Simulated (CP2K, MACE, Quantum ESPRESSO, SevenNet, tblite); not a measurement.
# How strongly do the parts of twisted h-AlN/h-SiC alternating trilayer, 46.83° (114 atoms) bind? Programs compared

Aim: the interaction energy between the parts of twisted h-AlN/h-SiC alternating trilayer, 46.83° (114 atoms) at a plane-wave level, and what other programs and methods make of it.

The results are calculated values.

**1. The structure**

The cell holds 114 atoms (38 Al, 38 N, 19 Si and 19 C), with edges of 13.58, 13.58 and 20.35 Å. Recipe: h-AlN (a = 3.13 Å) under h-SiC (a = 3.1 Å), alternating trilayer, commensurate cell of 19 unit cells a layer, twist 46.83 deg, both strained to the mean lattice constant; facing planes 3.16, 3.19 Å apart; 14 Å of vacuum; layers as built, displaced by a Gaussian of 0.01 Å. Regions: layer 1, 38 atoms; layer 2, 38 atoms; layer 3, 38 atoms.

**2. The reference input**

Quantum ESPRESSO 7.5: Kohn-Sham DFT, PBE+D3(BJ), SSSP efficiency 1.3.0 pseudopotentials, plane waves. Its input, pw.in, for the unchanged cell:

```
&control
  calculation = 'scf'
  pseudo_dir = './pseudo'
  outdir = './tmp'
  disk_io = 'none'
  tprnfor = .true.
/
&system
  ibrav = 0
  nat = 114
  ntyp = 4
  ecutwfc = 60
  ecutrho = 480
  nosym = .true.
  occupations = 'smearing'
  smearing = 'fd'
  degauss = 0.003675
  vdw_corr = 'dft-d3'
  dftd3_version = 4
  dftd3_threebody = .false.
/
&electrons
  conv_thr = 5.7e-07
  electron_maxstep = 100
  mixing_beta = 0.4
  mixing_mode = 'local-TF'
  diagonalization = 'david'
/
ATOMIC_SPECIES
Al 26.982 Al.upf
N 14.007 N.upf
Si 28.085 Si.upf
C 12.011 C.upf
CELL_PARAMETERS angstrom
13.57800 0.00000 0.00000
-6.78900 11.75889 0.00000
0.00000 0.00000 20.35000
ATOMIC_POSITIONS crystal
Al 0.17526 0.77311 0.34372
N 0.19408 0.65144 0.34386
Al 0.28036 0.03471 0.34397
N 0.29824 0.91356 0.34340
[... 108 atom lines left out ...]
Al 0.06930 0.50862 0.65596
N 0.08802 0.38612 0.65585
K_POINTS gamma
```

```console
$ OMP_NUM_THREADS=1 mpirun -np 4 pw.x -in pw.in > output.txt
```

The job ended after 17 min (4 MPI ranks of Arm Neoverse V1, shared host; peak memory 12 GiB; 69 min of CPU time).

It converged with an r.m.s. force component of 0.35 eV/Å.

**3. Levels of theory**

Every level solves the same cells as single points, and levels with atom-centred bases add cells with ghost atoms. CPU time is summed over a level's finished runs, on a host shared with the other runs, so it is rough; the force column is the median over cells of the r.m.s. difference of force components from the reference.

| level | basis or training data | k-points | runs finished | CPU time | peak memory (GiB) | force difference (meV/Å) |
| --- | --- | --- | --- | --- | --- | --- |
| QE, PBE+D3(BJ) | plane waves, SSSP efficiency, 60/480 Ry | Γ | 3 of 3 | 2.5 h | 12 | reference |
| CP2K double zeta, PBE+D3(BJ) | DZVP-UZH, GTH-PBE potentials, 600 Ry | Γ | 5 of 5 | - | - | 26 |
| tblite GFN1-xTB | tight binding with its own dispersion term | Γ | 3 of 3 | - | - | 105 |
| MACE MP-0b3 medium | trained on PBE(+U) plane-wave data | - | 3 of 3 | - | - | 124 |
| SevenNet 0 | trained on PBE(+U) plane-wave data | - | 3 of 3 | - | - | 140 |

The reference's own r.m.s. force component runs from 276 to 352 meV/Å over these cells.

**4. Interaction energy**

Whole cell less its two parts, each frozen at its place in the whole and solved in the same cell at the same level, so that each level's energy zero cancels. The face is 159.7 Å²; the nearest atoms of the two parts stand 3.17 Å apart. Counterpoise: each part solved again with the other's basis functions left in place, without its atoms.

```
                       level  interaction (eV)  per area (meV/Å²)  with counterpoise (meV/Å²)  pairwise dispersion term (meV/Å²)  the rest (meV/Å²)  net force on the upper part, outwards (eV/Å)
              QE, PBE+D3(BJ)            -3.623              -22.7                           -                              -29.3                6.6                                          2.36
CP2K double zeta, PBE+D3(BJ)            -3.629              -22.7                       -21.2                              -29.2                6.5                                          2.58
             tblite GFN1-xTB             4.841               30.3                           -                                  -                  -                                          2.13
          MACE MP-0b3 medium            -4.686              -29.3                           -                                  -                  -                                         -1.47
                  SevenNet 0            -2.640              -16.5                           -                                  -                  -                                         -3.52
```

The rest is the uncorrected interaction less the dispersion term. Worked for the reference: -38655.3475 eV for the whole, less -23183.9662 and -15467.7586 eV for the parts, leaves -3.6227 eV; over 159.7 Å² that is -22.7 meV/Å², or -0.36 J/m².

**5. Gaps**

Highest filled to lowest empty Kohn-Sham level on the runs' k-points, in eV; a dash marks partly filled levels or a spacing under 0.15 eV.

```
                       level  whole  lower part  upper part
              QE, PBE+D3(BJ)   1.97        2.55        3.15
CP2K double zeta, PBE+D3(BJ)   1.98        2.57        3.61
```

**6. Outcome**

With plane waves (PBE+D3(BJ)) the parts bind by 22.7 meV/Å² at this geometry: the dispersion term gives -29.3 and the rest 6.6 meV/Å². The reference's net force on the upper part is 2.4 eV/Å away from the lower one, so its minimum lies at another spacing. CP2K double zeta, PBE+D3(BJ) gives -22.7 meV/Å²; counterpoise takes 1.5 off the binding and leaves -21.2, farther from the reference, which lies between the two.

CP2K double zeta, PBE+D3(BJ) shares the reference's dispersion term within 1 meV/Å², so agreement with it tests only the rest. The net force on the upper part has the other sign in MACE MP-0b3 medium and SevenNet 0. The learned potentials give -29.3 (MACE MP-0b3 medium) and -16.5 (SevenNet 0) meV/Å². They carry no dispersion term, so the fair yardstick is the reference without it, 6.6 meV/Å². MACE MP-0b3 medium and SevenNet 0 lie over 10 meV/Å² from it. tblite GFN1-xTB gives 30.3 meV/Å², the wrong sign. The gap of the whole cell runs from 1.97 to 1.98 eV over the DFT levels.

**Limits.** The parts are frozen, so their deformation isn't counted. Without counterpoise, atom-centred bases tend to overbind, since each part borrows the other's functions; counterpoise can overcorrect a small basis. The parts also feel their periodic images across the vacuum, and no dipole correction is made. No level relaxed the geometry, so these aren't equilibrium binding energies. The reference samples only Γ, in a cell whose shortest periodic width is 12 Å. The reference isn't exact: its cutoffs and mesh weren't converged further here. The learned potentials mimic data converged in k, so the sampling error of the reference's coarse mesh counts against them here, while programs on the same mesh share it. Where levels are smeared, the DFT runs use Fermi–Dirac occupations at 580 K (0.05 eV), and energies are free energies.

[Logs are printed without paths, hosts, clocks, repeated set-up lines and the standing remarks that a program may print on its own settings, such as how far it seeks lower states.]

[Hosts, paths, dates, database ids (printed as entryN), source tags and the programs' standing remarks are cut or masked in the printed files.]
